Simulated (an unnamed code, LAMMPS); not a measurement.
# A ladder of settings on aqueous N(CH3)4+ and BF4-, 1.9 mol of salt per kg of water at 300 K (215 atoms), part 2 of 3

One fixed geometry of aqueous N(CH3)4+ and BF4-, 1.9 mol of salt per kg of water at 300 K (215 atoms) is solved on a ladder of settings. A setting counts as converged where the r.m.s. difference of forces stays under 1 % of the r.m.s. force.

unnamed code; Kohn-Sham DFT, PBE+D4, PAW (set soft_2), plane waves.

The cell: 8 C, 2 N, 138 H, 2 B, 8 F and 57 O. The network of contacts between molecules at the start is that of the classical potential that made the cell. The concentration wasn't checked against solubility and may exceed it. The density was typed from a rule of thumb and may lie off the real one at this temperature. The Brillouin zone is sampled at Γ only, in a cell whose shortest periodic width is 13 Å.

So far. Step 3 (Plane-wave single point): The r.m.s. force component of 0.62 eV/Å and the pressure of -1.8 GPa set the scale for the differences below.

### 4. Functional BLYP+D4

BLYP pairs Becke exchange with LYP correlation, a common choice for molecules and liquids; it tends to underbind solids.

This step: Kohn-Sham DFT, BLYP+D4, PAW (set soft_2), plane waves (unnamed code).

input.yaml

```yaml
crystal:
  lattice:
    - [12.90954, 0.0, 0.0]
    - [0.0, 12.90954, 0.0]
    - [0.0, 0.0, 12.90954]
  atoms:
    [... the 215 atom lines of step 3 ...]
kpoints:
  mp_grid: { grid: [1, 1, 1] }
hamiltonian:
  xc: blyp
  dispersion: d4
scf:
  occupations: { method: fixed }
output:
  forces: true
  stress: true
  populations: true
  dos:
    method: { smearing: { sigma: 0.08 } }
    de: 0.1
    projected: { site_lists: { B: [B], C: [C], F: [F], H: [H], "N": ["N"] } }
  eigenvalues: true
```

Launch:

```console
> dft run input.yaml --threads 4 --pin off --max-ram 8192MiB --backend cpu --events-out ev --progress --plain --runs-dir out
```

Numbers of over 12 decimals in the logs are rounded to 6 here.

The log of the run:

```text
Engine: dft, aarch64-unknown-linux-gnu
Pseudopotentials: kind: paw
Pseudopotential: C, paw, valence charge 4, recommended cutoff 420 eV (normal), C.paw
Pseudopotential: N, paw, valence charge 5, recommended cutoff 420 eV (normal), N.paw
Pseudopotential: H, paw, valence charge 1, recommended cutoff 420 eV (normal), H.paw
Pseudopotential: B, paw, valence charge 3, recommended cutoff 420 eV (normal), B.paw
Pseudopotential: F, paw, valence charge 7, recommended cutoff 420 eV (normal), F.paw
Pseudopotential: O, paw, valence charge 6, recommended cutoff 420 eV (normal), O.paw
Functional definition: BLYP
  parameter beta = 0.0042
  parameter a = 0.04918
  parameter b = 0.132
  parameter c = 0.2533
  parameter d = 0.349
  exchange = b88_x(beta = beta)
  correlation = lyp_c(a = a, b = b, c = c, d = d)
Crystal: 215 atoms, lattice volume = 2151.455 Å³
Basis set: ecut = 420 eV, 42115 PW (Γ), exchange–correlation on 180×180×180 points (8 copies of the dense FFT grid, shifted against one another)
Bands: 507, of which v1, the nominal top of the filled ones, is band 292 counted from 1 (291 counted from 0)
Symmetry: 1 space group operations
Space group: P1 (ITA 1), of the structure as read, at distance tolerance 1.3e-4 Å
k-points: 1
Non-local potential: C, projectors of the file, l = 0: 2, l = 1: 2, l = 2: 1
Non-local potential: N, projectors of the file, l = 0: 2, l = 1: 2, l = 2: 1
Non-local potential: H, projectors of the file, l = 0: 2, l = 1: 1
Non-local potential: B, projectors of the file, l = 0: 2, l = 1: 2, l = 2: 1
Non-local potential: F, projectors of the file, l = 0: 2, l = 1: 2, l = 2: 1
Non-local potential: O, projectors of the file, l = 0: 2, l = 1: 2, l = 2: 1
PAW form: soft (Blöchl's): semilocal exchange-correlation on the pseudo side does not see the compensation charge
PAW frozen core: C, regenerated for the run's functional, and the local potential with it (the file was generated under x = pbe(κ = 0.804, μ = 0.219515), c = pbe(β = 0.066725))
PAW frozen core: N, regenerated for the run's functional, and the local potential with it (the file was generated under x = pbe(κ = 0.804, μ = 0.219515), c = pbe(β = 0.066725))
PAW frozen core: B, regenerated for the run's functional, and the local potential with it (the file was generated under x = pbe(κ = 0.804, μ = 0.219515), c = pbe(β = 0.066725))
PAW frozen core: F, regenerated for the run's functional, and the local potential with it (the file was generated under x = pbe(κ = 0.804, μ = 0.219515), c = pbe(β = 0.066725))
PAW frozen core: O, regenerated for the run's functional, and the local potential with it (the file was generated under x = pbe(κ = 0.804, μ = 0.219515), c = pbe(β = 0.066725))
PAW one-centre angular grid: C, 110 points (default); XC on 64 Gauss nodes
PAW one-centre angular grid: N, 110 points (default); XC on 64 Gauss nodes
PAW one-centre angular grid: H, 110 points (default); XC on 64 Gauss nodes
PAW one-centre angular grid: B, 110 points (default); XC on 64 Gauss nodes
PAW one-centre angular grid: F, 110 points (default); XC on 64 Gauss nodes
PAW one-centre angular grid: O, 110 points (default); XC on 64 Gauss nodes
Initial density: superposition of atomic densities (neutral atoms: chi_scale 0, normalization atom), corrected by the library's trained network
Initial wavefunctions: pseudopotential atomic-orbital guess
Functional: x = b88, c = lyp
SCF iter   1: F=—  HF=-45705.737978 eV  |F-HF|=—  |Δ(HF+E_count)|=         —  Δρ=2.40e-1  dr2=1.08e3  ethr=1.77e-3  ⟨swp⟩=39.0  Hψ=7399  notcnv=0  defer=210
preconditioner: auto → Resta (q_TF=auto, 2.195 Å⁻¹)  ε∞=2.2  [insulator: Δε(μ)=0.020 eV  Ē_g=17.319 eV  n_scr=388 (ndim 8)  ℏωp=18.7 eV  f_vac=0.269  ε∞_Penn≈2.2]
SCF iter   2: F=—  HF=-44602.910175 eV  |F-HF|=—  |Δ(HF+E_count)|=    1.10e3  Δρ=2.04e-1  dr2=1.01e3  ethr=1.77e-3  ⟨swp⟩=20.0  Hψ=5204  notcnv=0  defer=214
SCF iter   3: F=—  HF=-44749.307776 eV  |F-HF|=—  |Δ(HF+E_count)|=    1.46e2  Δρ=2.19e-1  dr2=7.33e2  ethr=1.77e-3  ⟨swp⟩=19.0  Hψ=8840  notcnv=0  defer=213
SCF iter   4: F=—  HF=-44974.089933 eV  |F-HF|=—  |Δ(HF+E_count)|=    2.25e2  Δρ=2.52e-1  dr2=9.04e2  ethr=1.77e-3  ⟨swp⟩=23.0  Hψ=11769  notcnv=0  defer=212
SCF iter   5: F=—  HF=-47343.030407 eV  |F-HF|=—  |Δ(HF+E_count)|=    2.37e3  Δρ=3.03e-1  dr2=1.12e3  ethr=1.77e-3  ⟨swp⟩=46.0  Hψ=22642  notcnv=37  defer=215
SCF iter   6: F=—  HF=-48538.593466 eV  |F-HF|=—  |Δ(HF+E_count)|=    1.20e3  Δρ=3.27e-1  dr2=1.50e3  ethr=1.77e-3  ⟨swp⟩=27.0  Hψ=13048  notcnv=0  defer=212
SCF iter   7: F=—  HF=-49395.647225 eV  |F-HF|=—  |Δ(HF+E_count)|=    8.57e2  Δρ=2.83e-1  dr2=6.18e2  ethr=1.77e-3  ⟨swp⟩=46.0  Hψ=18566  notcnv=39  defer=215
SCF iter   8: F=—  HF=-46119.691553 eV  |F-HF|=—  |Δ(HF+E_count)|=    3.28e3  Δρ=3.28e-1  dr2=1.40e3  ethr=1.77e-3  ⟨swp⟩=39.0  Hψ=18079  notcnv=0  defer=211
SCF iter   9: F=—  HF=-65600.185985 eV  |F-HF|=—  |Δ(HF+E_count)|=    1.95e4  Δρ=4.01e-1  dr2=1.96e3  ethr=1.77e-3  ⟨swp⟩=32.0  Hψ=10992  notcnv=1  defer=215
[...]
SCF iter  26: F=—  HF=-47249.154623 eV  |F-HF|=—  |Δ(HF+E_count)|=    6.71e2  Δρ=2.85e-1  dr2=8.18e2  ethr=1.77e-3  ⟨swp⟩=18.0  Hψ=10718  notcnv=0  defer=211
SCF iter  27: F=—  HF=-44576.362576 eV  |F-HF|=—  |Δ(HF+E_count)|=    2.67e3  Δρ=1.41e-1  dr2=3.49e2  ethr=1.77e-3  ⟨swp⟩=18.0  Hψ=6955  notcnv=0  defer=213
SCF iter  28: F=—  HF=-54198.607457 eV  |F-HF|=—  |Δ(HF+E_count)|=    9.62e3  Δρ=4.18e-1  dr2=2.31e3  ethr=1.77e-3  ⟨swp⟩=46.0  Hψ=20565  notcnv=6  defer=211  recentre
SCF iter  29: F=—  HF=-46547.089748 eV  |F-HF|=—  |Δ(HF+E_count)|=    7.65e3  Δρ=3.45e-1  dr2=1.24e3  ethr=1.77e-3  ⟨swp⟩=25.0  Hψ=14161  notcnv=0  defer=212
SCF iter  30: F=—  HF=-49872.692731 eV  |F-HF|=—  |Δ(HF+E_count)|=    3.33e3  Δρ=3.78e-1  dr2=1.56e3  ethr=1.77e-3  ⟨swp⟩=46.0  Hψ=20463  notcnv=11  defer=215
Error: SIGTERM received: cancelled by the caller after 30 completed SCF iterations
```

Wall time 12 min (4 threads of Arm Neoverse V2, shared host); peak memory 3.1 GiB.

Residual by cycle:

cycle, log10 residual and a bar from the least value:
```
        1        3.0 ###############
        4        3.0 #############
        6        3.2 ####################
        9        3.3 #######################
       12        2.9 ############
       14        2.9 ##########
       17        3.5 ##############################
       19        3.0 #############
       22        2.8 ########
       25        2.8 ########
       27        2.5 
       30        3.2 ####################
```

The run was cut off at its time limit.

After 30 cycles the residual stands at 1560.

The program's message: “Error: SIGTERM received: cancelled by the caller after 30 completed SCF iterations”

The SCF had stalled; other mixing or a wider smearing would be the next things to try.

### 5. Cutoff 350 eV

A lower cutoff means fewer plane waves; the question is what that does to the forces. It goes from 420 to 350 eV.

This step: Kohn-Sham DFT, PBE+D4, PAW (set soft_2), plane waves (unnamed code).

Changes to input.yaml since step 4:

```diff
@@ -10,3 +10,3 @@
 hamiltonian:
-  xc: blyp
+  xc: pbe
   dispersion: d4
@@ -23 +23,3 @@
   eigenvalues: true
+basis:
+  ecutwfc: "350 eV"
```

The log of the run:

```text
Warning: basis.ecutwfc = 350 eV is below the records' recommended 420 eV, and the density's cutoff is lower with it unless basis.ecutrho_ratio is high enough to keep the records' density cutoff: compare with a run at a higher cutoff
[...]
Crystal: 215 atoms, lattice volume = 2151.455 Å³
Basis set: ecut = 350 eV, 31919 PW (Γ), exchange–correlation on 160×160×160 points (8 copies of the dense FFT grid, shifted against one another)
Bands: 507, of which v1, the nominal top of the filled ones, is band 292 counted from 1 (291 counted from 0)
Symmetry: 1 space group operations
[...]
k-points: 1
[...]
SCF iter   1: F=—  HF=-44120.836919 eV  |F-HF|=—  |Δ(HF+E_count)|=         —  Δρ=5.79e-3  dr2=5.01e-1  ethr=1.77e-3  ⟨swp⟩=4.0  Hψ=1734  notcnv=0  defer=211
[...]
SCF iter   9: F=—  HF=-44120.669715 eV  |F-HF|=—  |Δ(HF+E_count)|=   1.29e-7  Δρ=2.55e-6  dr2=1.05e-7  ethr=1.71e-11  ⟨swp⟩=18.0  Hψ=3660  notcnv=0
SCF iter  10: F=-44120.669715 eV  HF=-44120.669715 eV  |F-HF|=3.06e-9  |Δ(HF+E_count)|=   2.62e-9  Δρ=5.43e-7  dr2=5.99e-9  ethr=1.71e-11  ⟨swp⟩=5.0  Hψ=1591  notcnv=0
SCF 1 converged in 10 iterations: F = -44120.669715 eV  dr2 = 5.99e-9
[...]
SCF converged after 10 iterations
Free energy (F): -44120.669715 eV
[...]
Internal energy: -44120.669715 eV  (E = F + TS)
E sigma→0 (E₀):  -44120.669715 eV
Fermi energy:    -1.623493 eV
[...]
Σ components = -44120.669715   (vs F -44120.669715, Δ=0.00e0)
--- Forces (eV/Å), atoms counted from 1 ---
  atom   1  C      0.37559321    -1.02531628     3.41446953
  atom   2  N      0.16017259     1.89469728     0.72409306
  atom   3  C     -1.37871305     0.76862804    -1.55009796
  atom   4  C     -0.80899870    -1.62883711     1.05735124
[...]
atom 215  H     -0.45677122     0.46459752    -0.14731168
  max |Σ_I F_I| component: 5.89e-5 eV/Å
--- Stress (GPa, compression-positive) ---
       -1.867971      -0.119883       0.352733
       -0.119882      -1.601350       0.174920
        0.352735       0.174920      -1.784087
  P = ⅓ Tr σ = -1.7511 GPa (-17.511 kbar)
--- Band table (eV) ---
[...]
--- Löwdin populations: 215 sites ---
  site symbol       q [e]
     0      C      4.3538
     1      N      4.8439
     2      C      4.3501
[...]
214      H      0.6257
  spilling = 0.010907 (of n_electrons = 584.000000)
```

Run time: 41 s. Hardware: 4 threads; peak memory 2.5 GiB.

The program notes that the cutoff lies under the one recommended for these potentials.

Forces differ from the reference by 14 meV/Å r.m.s., 2.3 % of their size, over a tolerance of 1 %; the energy by +38 meV/atom, the pressure by +0.064 GPa and the gap by -0.0087 eV.

### 6. Spin polarised

Spin is switched on, but no starting moments are typed.

input.yaml, the sections that differ from step 5:

```yaml
scf:
  occupations: { method: fixed }
  lower_state_search: "off"
output:
  forces: true
  stress: true
  populations: true
  dos:
    method: { smearing: { sigma: 0.1 } }
    de: 0.1
    projected: { site_lists: { B: [B], C: [C], F: [F], H: [H], "N": ["N"] } }
  eigenvalues: true
magnetization:
  spin_polarized: true
# crystal, kpoints, hamiltonian: as in step 5
# basis: removed
```

The log of the run:

```text
[...]
Crystal: 215 atoms, lattice volume = 2151.455 Å³
Basis set: ecut = 420 eV, 42115 PW (Γ), exchange–correlation on 180×180×180 points (8 copies of the dense FFT grid, shifted against one another)
Bands: 507, of which v1, the nominal top of the filled ones, is band 292 counted from 1 (291 counted from 0)
Symmetry: 1 space group operations
[...]
k-points: 1
[...]
SCF iter   1: F=—  HF=-44207.660676 eV  |F-HF|=—  |Δ(HF+E_count)|=         —  Δρ=5.74e-2 (↑5.74e-2 ↓5.74e-2)  dr2=2.61e2  dr2_m=0.00e0  M=0.000 μB ∫|m|=0.000 μB  β_m=0.30  ethr=3.10e-3  ⟨swp⟩=5.0  Hψ=1749  notcnv=0  defer=209
[...]
spin=Collinear: Resta preconditioning applied to the charge; magnetization (m = ρ↑ − ρ↓) channel mixes plain (no charge-response kernel on spin).
SCF iter   2: F=—  HF=-44145.635860 eV  |F-HF|=—  |Δ(HF+E_count)|=    6.20e1  Δρ=2.91e-2 (↑2.91e-2 ↓2.91e-2)  dr2=6.19e1  dr2_m=0.00e0  M=0.000 μB ∫|m|=0.000 μB  β_m=0.42  ethr=3.10e-3  ⟨swp⟩=3.0  Hψ=876  notcnv=0  defer=208
SCF iter   3: F=—  HF=-44130.067693 eV  |F-HF|=—  |Δ(HF+E_count)|=    1.56e1  Δρ=1.26e-2 (↑1.26e-2 ↓1.26e-2)  dr2=7.31e0  dr2_m=0.00e0  M=0.000 μB ∫|m|=0.000 μB  β_m=0.62  ethr=3.10e-3  ⟨swp⟩=2.0  Hψ=817  notcnv=0  defer=207
[...]
SCF iter  11: F=—  HF=-44128.757265 eV  |F-HF|=—  |Δ(HF+E_count)|=   1.51e-7  Δρ=1.39e-6 (↑1.39e-6 ↓1.39e-6)  dr2=1.28e-7  dr2_m=0.00e0  M=0.000 μB ∫|m|=0.000 μB  β_m=0.71  ethr=1.86e-10  ⟨swp⟩=2.0  Hψ=590  notcnv=0  defer=208
SCF iter  12: F=-44128.757265 eV  HF=-44128.757265 eV  |F-HF|=6.55e-11  |Δ(HF+E_count)|=   2.67e-8  Δρ=4.68e-7 (↑4.68e-7 ↓4.68e-7)  dr2=1.74e-8  dr2_m=0.00e0  M=0.000 μB ∫|m|=0.000 μB  ethr=1.71e-11  ⟨swp⟩=19.0  Hψ=3846  notcnv=0
SCF 1 converged in 12 iterations: F = -44128.757265 eV  dr2 = 1.74e-8
[...]
SCF converged after 12 iterations
Magnetization: 0.0000 μB (292.0000 up, 292.0000 down)
Absolute magnetization: 0.0000 μB (∫|ρ↑−ρ↓|)
[...]
Per-site moments (μB) at R_I (Å): [(0.0, 0.424011), (0.0, 0.608233), (0.0, 0.435470), (0.0, 0.450448), (0.0, 0.442410), (0.0, 0.459538), (0.0, 0.464121), (0.0, 0.424011), [...]
Free energy (F): -44128.757265 eV
[...]
Internal energy: -44128.757265 eV  (E = F + TS)
E sigma→0 (E₀):  -44128.757265 eV
Fermi energy:    -1.622733 eV
[...]
Σ components = -44128.757265   (vs F -44128.757265, Δ=0.00e0)
--- Forces (eV/Å), atoms counted from 1 ---
  atom   1  C      0.39631197    -0.96963851     3.43686527
  atom   2  N      0.16477341     1.87512439     0.71429698
  atom   3  C     -1.35930540     0.74868019    -1.58686916
  atom   4  C     -0.80174067    -1.66115491     1.10891522
[...]
atom 215  H     -0.47194821     0.46615700    -0.15828900
  max |Σ_I F_I| component: 7.07e-5 eV/Å
--- Stress (GPa, compression-positive) ---
       -1.928669      -0.122031       0.349153
       -0.122029      -1.663806       0.180745
        0.349155       0.180746      -1.851295
  P = ⅓ Tr σ = -1.8146 GPa (-18.146 kbar)
--- Band table (eV) ---
[...]
--- Löwdin populations: 215 sites ---
  site symbol       q [e]    m [muB]
     0      C      4.3531     0.0000
     1      N      4.8433     0.0000
     2      C      4.3494     0.0000
[...]
214      H      0.6275     0.0000
  spilling = 0.011073 (of n_electrons = 584.000000)
```

It took 56 s on 4 threads; peak memory 3.6 GiB.

The program notes that spin was on with no starting moments.

Keys that differ from the reference: magnetization.spin_polarized = true and scf.lower_state_search = "off".

Forces differ from the reference by 0.022 meV/Å r.m.s., 0.0035 % of their size. The run ended on the unpolarised solution; from a start without moments that doesn't show that none is preferred.

The run gave:

- free energy: -44128.7573 eV
- free energy per atom: -205.2500 eV/atom
- SCF cycles: 12
- pressure: -1.815 GPa
- r.m.s. force component: 0.6187 eV/Å
- longest force: 3.593 eV/Å
- Fermi energy: -1.623 eV
- gap (highest filled to lowest empty level): 3.812 eV
- spilling of the projection: 0.01107

Length of the force by element:

| element | coordination | atoms | mean length of the force (eV/Å) | spread | least | most |
| --- | --- | --- | --- | --- | --- | --- |
| B | all | 2 | 1.64 | 0.853 | 0.790 | 2.50 |
| C | all | 8 | 2.10 | 0.967 | 0.715 | 3.59 |
| F | all | 8 | 0.976 | 0.425 | 0.456 | 1.73 |
| H | all | 138 | 0.954 | 0.388 | 0.252 | 2.54 |
| N | all | 2 | 1.56 | 0.449 | 1.12 | 2.01 |
| O | all | 57 | 0.741 | 0.306 | 0.174 | 1.42 |

Löwdin charges by element (they lack the spilled electrons, 0.030 e an atom on average):

| element | coordination | atoms | mean charge (e) | spread | least | most |
| --- | --- | --- | --- | --- | --- | --- |
| B | all | 2 | 0.879 | 0.006 | 0.873 | 0.885 |
| C | all | 8 | -0.350 | 0.0102 | -0.365 | -0.334 |
| F | all | 8 | -0.343 | 0.0141 | -0.368 | -0.323 |
| H | all | 138 | 0.360 | 0.0646 | 0.205 | 0.417 |
| N | all | 2 | 0.151 | 0.0056 | 0.146 | 0.157 |
| O | all | 57 | -0.698 | 0.0256 | -0.764 | -0.634 |

Density of states as counts of states in windows of 1 eV (from the Fermi level), total and the larger projections:

| from (eV) | to (eV) | total up | total down | H s | F p | C p |
| --- | --- | --- | --- | --- | --- | --- |
| -14 | -13 | 2.8 | 2.8 | 1.4 | 0.0 | 0.2 |
| -13 | -12 | 3.2 | 3.2 | 1.6 | 0.0 | 0.2 |
| -12 | -11 | 0.0 | 0.0 | 0.0 | 0.0 | 0.0 |
| -11 | -10 | 0.6 | 0.6 | 0.5 | 0.0 | 0.2 |
| -10 | -9 | 1.4 | 1.4 | 1.1 | 0.0 | 0.6 |
| -9 | -8 | 6.5 | 6.5 | 2.9 | 3.3 | 0.0 |
| -8 | -7 | 35.7 | 35.7 | 18.9 | 4.0 | 5.5 |
| -7 | -6 | 27.2 | 27.2 | 13.4 | 5.7 | 0.2 |
| -6 | -5 | 6.0 | 6.0 | 3.1 | 1.5 | 4.2 |
| -5 | -4 | 25.6 | 25.6 | 7.3 | 10.9 | 7.1 |
| -4 | -3 | 33.0 | 33.0 | 7.6 | 10.8 | 6.9 |
| -3 | -2 | 25.3 | 25.3 | 1.6 | 7.5 | 0.1 |
| -2 | -1 | 37.5 | 37.5 | 0.5 | 0.2 | 0.2 |
| -1 | 0 | 19.5 | 19.5 | 0.2 | 0.0 | 0.0 |
| 0 | 1 | 0.7 | 0.7 | 0.0 | 0.0 | 0.0 |
| 1 | 3 | 0.0 | 0.0 | 0.0 | 0.0 | 0.0 |
| 3 | 4 | 1.0 | 1.0 | 1.2 | 0.0 | 0.0 |
| 4 | 5 | 2.0 | 2.0 | 2.3 | 0.0 | 0.0 |

With fixed occupations the program's Fermi level is the highest filled level; weight inside the gap is the broadening of levels at its edges.

Between -26 and -14 eV lie 134 more states.

Not all projections were asked for or kept, so they needn't add up to the total.

The levels nearest the highest filled one (over half full), pooled over k-points and spins:

| level less the highest filled one (eV) | occupation |
| --- | --- |
| -0.398 | 1 |
| -0.398 | 1 |
| -0.292 | 1 |
| -0.292 | 1 |
| 0 | 1 |
| 0 | 1 |
| 3.81 | 0 |
| 3.81 | 0 |
| 4.65 | 0 |
| 4.65 | 0 |
| 4.88 | 0 |
| 4.88 | 0 |

### 7. Dispersion D3(BJ)

One dispersion term is swapped for another; the reference holds D4. Such a term doesn't depend on the density, so the levels stay.

This step: Kohn-Sham DFT, PBE+D3(BJ), PAW (set soft_2), plane waves (unnamed code).

input.yaml, the sections that differ from step 6:

```yaml
hamiltonian:
  xc: pbe
  dispersion: d3bj
scf:
  occupations: { method: fixed }
output:
  forces: true
  stress: true
  populations: true
  dos:
    method: { smearing: { sigma: 0.08 } }
    de: 0.1
    projected: { site_lists: { B: [B], C: [C], F: [F], H: [H], "N": ["N"] } }
  eigenvalues: true
# crystal, kpoints: as in step 6
# magnetization: removed
```

The log of the run:

```text
[...]
Crystal: 215 atoms, lattice volume = 2151.455 Å³
Basis set: ecut = 420 eV, 42115 PW (Γ), exchange–correlation on 180×180×180 points (8 copies of the dense FFT grid, shifted against one another)
Bands: 507, of which v1, the nominal top of the filled ones, is band 292 counted from 1 (291 counted from 0)
Symmetry: 1 space group operations
[...]
k-points: 1
[...]
SCF iter   1: F=—  HF=-44129.859243 eV  |F-HF|=—  |Δ(HF+E_count)|=         —  Δρ=3.56e-3  dr2=4.51e-1  ethr=1.77e-3  ⟨swp⟩=5.0  Hψ=1735  notcnv=0  defer=212
[...]
SCF iter   8: F=—  HF=-44129.649125 eV  |F-HF|=—  |Δ(HF+E_count)|=   1.87e-6  Δρ=5.12e-6  dr2=4.72e-7  ethr=7.02e-10  ⟨swp⟩=2.0  Hψ=583  notcnv=0  defer=211
SCF iter   9: F=-44129.649125 eV  HF=-44129.649125 eV  |F-HF|=4.11e-8  |Δ(HF+E_count)|=   9.61e-8  Δρ=2.40e-6  dr2=9.81e-8  ethr=1.71e-11  ⟨swp⟩=17.0  Hψ=3908  notcnv=0
SCF 1 converged in 9 iterations: F = -44129.649125 eV  dr2 = 9.81e-8
[...]
SCF converged after 9 iterations
Free energy (F): -44129.649125 eV
[...]
Internal energy: -44129.649125 eV  (E = F + TS)
E sigma→0 (E₀):  -44129.649125 eV
Fermi energy:    -1.622779 eV
[...]
Σ components = -44129.649125   (vs F -44129.649125, Δ=0.00e0)
--- Forces (eV/Å), atoms counted from 1 ---
  atom   1  C      0.39474254    -0.97183771     3.43698516
  atom   2  N      0.16459709     1.87584234     0.71391130
  atom   3  C     -1.36138214     0.75019357    -1.58494031
  atom   4  C     -0.80123293    -1.65955010     1.10752979
[...]
atom 215  H     -0.46490128     0.46534101    -0.15532633
  max |Σ_I F_I| component: 1.24e-4 eV/Å
--- Stress (GPa, compression-positive) ---
       -1.972793      -0.120915       0.348441
       -0.120914      -1.707520       0.180272
        0.348443       0.180272      -1.897311
  P = ⅓ Tr σ = -1.8592 GPa (-18.592 kbar)
--- Band table (eV) ---
[...]
--- Löwdin populations: 215 sites ---
  site symbol       q [e]
     0      C      4.3531
     1      N      4.8433
     2      C      4.3493
[...]
214      H      0.6275
  spilling = 0.011073 (of n_electrons = 584.000000)
```

Run time: 44 s. Hardware: 4 threads; peak memory 3.1 GiB.

Forces differ from the reference by 5.3 meV/Å r.m.s., 0.85 % of their size; the pressure by -0.045 GPa.

[end of part 2 of 3]

[Logs are printed without paths, hosts, clocks, repeated set-up lines and the standing remarks that a program may print on its own settings, such as how far it seeks lower states.]

[Hosts, paths, dates, database ids (printed as entryN), source tags and the programs' standing remarks are cut or masked in the printed files.]
